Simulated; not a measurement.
# Sr on Pd(100): change of the work function, part 3 of 3

How does Sr on the top site change the work function of Pd(100) as the layer fills?

Plane-wave DFT, PBE, built-in PAW.

So far, work function, upper face (eV): step 2 (the clean slab) 5.10; step 5 (the covered slab, k-mesh 6×6×1, coverage 0.5 ML) 2.76; step 7 (the slab at 0.25 ML, atoms frozen) 2.13; step 8 (the substrate of the 0.25 ML cell alone) 5.09; step 9 (the adsorbate layer of the 0.25 ML cell alone) 2.59.

## Step 10: Density difference at 0.25 ML (continued)

Planar mean, whole system less its parts. Table of electrons moved below z by z:

```
z (Å)  electrons moved below z (e/Å²)
    6                          6.8e-7
    7                          4.2e-6
    8                         -2.6e-7
    9                          1.5e-5
   10                         -1.2e-4
   11                         -3.7e-5
   12                         -2.2e-5
   13                         -2.7e-5
   14                         -2.5e-4
   15                        -0.00318
   16                         0.00325
   17                         0.00859
   18                         0.00584
   19                         0.00203
   20                          1.5e-4
   21                         -5.2e-5
   22                         -2.5e-5
   23                         -7.1e-6
   24                         -1.5e-6
   25                         -1.3e-7
```

## Step 11: A changed input

This step: plane-wave DFT, PBE, built-in PAW.

System of this step: Sr/Pd(100). The cell holds 18 atoms: 16 Pd and 2 Sr. Its edges and angles: a = 5.501 Å, b = 5.501 Å, c = 27.439 Å, α = 90.0°, β = 90.0°, γ = 90.0°. Vacuum lies along c. The cell carries charge +1.

A run with a changed input: it repeats the earlier run at 0.5 ML with total_charge to 1, kpoints.mp_grid.shift to [0.5, 0.5, 0.0] and scf.mixing.preconditioner to resta.

input.yaml

```yaml
crystal:
  lattice:
    - [5.5012907576, 0.0, 0.0]
    - [0.0, 5.5012907576, 0.0]
    - [0.0, 0.0, 27.4392539683]
  atoms:
    - { symbol: Pd, position: [0.25, 0.25, 0.3279972557] }
    - { symbol: Pd, position: [0.0, 0.0, 0.398881107] }
    - { symbol: Pd, position: [0.25, 0.25, 0.4719501353] }
    - { symbol: Pd, position: [0.0, 0.0, 0.544193147] }
    - { symbol: Pd, position: [0.25, 0.75, 0.3279972557] }
    - { symbol: Pd, position: [0.0, 0.5, 0.398881107] }
    - { symbol: Pd, position: [0.25, 0.75, 0.4719501353] }
    - { symbol: Pd, position: [0.0, 0.5, 0.544193147] }
    - { symbol: Pd, position: [0.75, 0.25, 0.3279972557] }
    - { symbol: Pd, position: [0.5, 0.0, 0.398881107] }
    - { symbol: Pd, position: [0.75, 0.25, 0.4719501353] }
    - { symbol: Pd, position: [0.5, 0.0, 0.544193147] }
    - { symbol: Pd, position: [0.75, 0.75, 0.3279972557] }
    - { symbol: Pd, position: [0.5, 0.5, 0.398881107] }
    - { symbol: Pd, position: [0.75, 0.75, 0.4719501353] }
    - { symbol: Pd, position: [0.5, 0.5, 0.544193147] }
    - { symbol: Sr, position: [0.0, 0.0, 0.6720027443] }
    - { symbol: Sr, position: [0.5, 0.5, 0.6720027443] }
kpoints:
  mp_grid: { grid: [6, 6, 1], shift: [0.5, 0.5, 0.0] }
hamiltonian:
  xc: pbe
scf:
  occupations: { method: fermi_dirac, width: 0.1 }
  convergence: { dr2_threshold: 1.0e-08 }
  mixing: { preconditioner: resta }
efield:
  axis: 3
  dipole_correction: true
  ramp_position: 0.97
  ramp_width: 0.06
relax:
  f_tol: 0.02
  max_steps: 60
  constraints: [{ sites: [0, 1, 4, 5, 8, 9, 12, 13] }]
output:
  bader: true
  dos: { projected: true, e_range: [-8, 4] }
  write_potential: true
  write_density: true
  volumetric_format: npy
total_charge: 1
```

On the command line:

```console
$ dft run input.yaml --threads 4 --pin off --max-ram 12288MiB --backend cpu --events-out ev --progress --plain --runs-dir out
```

Wall time 0.03 s (4 threads of Intel Xeon Platinum 8375C at 2.90GHz (Ice Lake), shared host); peak memory 0.046 GiB.

The program refused the input before any cycle.

The program's message: “Error: efield: with total_charge ≠ 0 without external_charges — the saw-weighted dipole of a charged cell depends on the ramp position (the isolated-slab reference a dipole correction restores does no …”

## Step 12: The same run with other settings

System of this step: Pd(100). The cell holds 4 atoms: 4 Pd. Its edges and angles: a = 2.751 Å, b = 2.751 Å, c = 23.835 Å, α = 90.0°, β = 90.0°, γ = 90.0°. Vacuum lies along c.

Another changed input: it repeats the earlier run at 0 ML with scf.lower_state_search to standard and kpoints.mp_grid.grid from [11, 11, 1] to [14, 14, 1].

input.yaml

```yaml
crystal:
  lattice:
    - [2.7506453788, 0.0, 0.0]
    - [0.0, 2.7506453788, 0.0]
    - [0.0, 0.0, 23.835]
  atoms:
    - { symbol: Pd, position: [0.5, 0.5, 0.3775959723] }
    - { symbol: Pd, position: [0.0, 0.0, 0.4591986574] }
    - { symbol: Pd, position: [0.5, 0.5, 0.5408013426] }
    - { symbol: Pd, position: [0.0, 0.0, 0.6224040277] }
kpoints:
  mp_grid: { grid: [14, 14, 1] }
hamiltonian:
  xc: pbe
scf:
  occupations: { method: fermi_dirac, width: 0.1 }
  convergence: { dr2_threshold: 1.0e-08 }
  lower_state_search: standard
efield:
  axis: 3
  dipole_correction: true
  ramp_position: 0.97
  ramp_width: 0.06
relax:
  f_tol: 0.02
  max_steps: 60
  constraints: [{ sites: [0, 1] }]
output:
  write_potential: true
  write_density: true
  volumetric_format: npy
```

It took 27 s on 4 threads; peak memory 0.65 GiB.

Relaxation path:

```
step  energy less that of the first step (eV)  largest force component (eV/Å)
   1                                   0.0000                          0.1989
   2                                  -0.0115                          0.0646
   3                                  -0.0126                          0.0020
   3                                  -0.0126                          0.0020
```

The run keeps the 8 symmetry operations that it works with, so distortions that break them were not tested.

The atoms that moved most (Å):

```
atom     dx     dy     dz  length
 Pd4  0.000  0.000  0.097   0.097
 Pd3  0.000  0.000  0.060   0.060
```

Final coordinates:

```xyz
4
Lattice="2.7506 0.0000 0.0000 0.0000 2.7506 0.0000 0.0000 0.0000 23.8350" Properties=species:S:1:pos:R:3
Pd    1.3753    1.3753    9.0000
Pd    0.0000    0.0000   10.9450
Pd    1.3753    1.3753   12.9496
Pd    0.0000    0.0000   14.9318
```

This step gave:

```yaml
energy_at_zero_smearing: -27889.9536 eV
work_function_upper_face: 5.105 eV
dipole_along_the_normal: -1.24e-4 e·Å
```

```
                      quantity  this run  earlier run  difference
work function, upper face (eV)     5.105        5.104      5.3e-4
 dipole along the normal (e·Å)  -1.24e-4     -1.28e-4      3.7e-6
```

Nothing in the table moves by 0.01 in its unit (for the dipole 0.5 % and 5e-5 e·Å). The run took 41 SCF cycles against 30.

First to last step the energy falls by 0.013 eV; the largest move, 0.10 Å, is that of Pd4.

## Step 13: What came out

```yaml
work_function_of_the_clean_face: 5.10 eV
work_function_at_0p11_ml: 2.58 eV
work_function_at_0p25_ml: 2.13 eV
work_function_at_0p5_ml: 2.76 eV
dipole_per_adsorbate_at_0p11_ml_positive_end_outwards: 4.55 D
step_of_the_potential_from_the_moved_charge_at_0p25_ml_upper_less_lower_side_atoms_held: -2.96 eV
```

Sr lowers the work function of Pd(100) at the lowest coverage, by 2.52 eV: the adsorbate layer has its positive end outwards. The dipole per adsorbate falls from 4.55 to 0.94 D as the layer fills. Neighbouring dipoles depolarise each other, and heights and bonding change with coverage too. The work function passes a minimum near 0.25 ML among the coverages run and rises again. The slab has 4 layers, at the tabulated experimental lattice constant, one starting site was run, and quantum-size effects of a slab this thin can reach one or two tenths of an eV.

[Logs are printed without paths, hosts, clocks, repeated set-up lines and the standing remarks that a program may print on its own settings, such as how far it seeks lower states.]

[Hosts, paths, dates, database ids (printed as entryN), source tags and the programs' standing remarks are cut or masked in the printed files.]

[Maps of the electrostatic potential energy from the program leave out the sawtooth potential of an applied field or a dipole correction, so their vacuum need not be flat; planar profiles and work functions include it.]
